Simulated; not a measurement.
Computed results, one entry a study.

## Structural relaxation of generalised stacking fault on (111) (glide set) of a Ge-Si solid solution (72 atoms)

The cell holds 72 atoms: 51 Ge and 21 Si. Its edges and angles: a = 6.849 Å, b = 11.862 Å, c = 19.579 Å, α = 90.0°, β = 88.3°, γ = 90.0°. It derives from Ge and Si. diamond-structure Ge (a = 5.5919 A), cell with z along [111], 1 x 3 x 2 periods; the third cell vector is tilted by 0.083 of 1/2[11-2] and lengthened by 0.2 A, so the cell holds one fault (glide set); displaced by a Gaussian of 0.01 A; 21 of 72 Ge sites given to Si at random (lattice constant by Vegard's rule between Ge and Si); then relaxed. The structure's axis is c.

| Quantity | Value |
| --- | --- |
| method | Kohn-Sham DFT, RPBE, PAW (set soft_2), plane waves |
| program | unnamed code |
| settings of one run | cutoff 420 eV, 2×1×1 k-mesh, Gaussian occupations, smearing width 0.05 eV, threads 4, repeats 1×1×1 |
| cost | 3 runs, 5.1 min in all on 4 threads of Arm Neoverse V2, shared host (the runs of this entry) |
| notes | The host structure and its lattice constant were typed by rule, without a check against the phase diagram. |
| energy change in the relaxation | -79.83 meV/atom |
| r.m.s. displacement | 0.188 Å |
| largest displacement | 0.35 Å |
| free energy per atom | -3232.5867 eV/atom |
| density | 4.485 g/cm³ |
| pressure | 3.867 GPa |
| r.m.s. force component | 0.00852 eV/Å |
| spacing of highest filled and lowest empty level | 0.3869 eV |
| wall time of the 3 DFT runs | 5.1 min |

Relaxation lowers the energy by 79.8 meV/atom and moves atoms by 0.19 Å r.m.s.; the r.m.s. force component goes from 0.49 to 0.0085 eV/Å, the pressure goes from 5.0 to 3.9 GPa, and the gap from 0.194 to 0.387 eV. By the final cutoffs 0 of 138 bonded pairs parted and 6 joined. Afterwards all atoms of each element have one and the same coordination, so bonds have reconnected across the defect, which no longer shows in the counts. Layers on the two sides of the fault moved in opposite directions along the plane, so much of the imposed slip has spread into a shear of the crystal. First to last step the energy falls by 5.747 eV; the largest move, 0.35 Å, is that of Ge37.

[Hosts, paths, dates, database ids (printed as entryN), source tags and the programs' standing remarks are cut or masked in the printed files.]
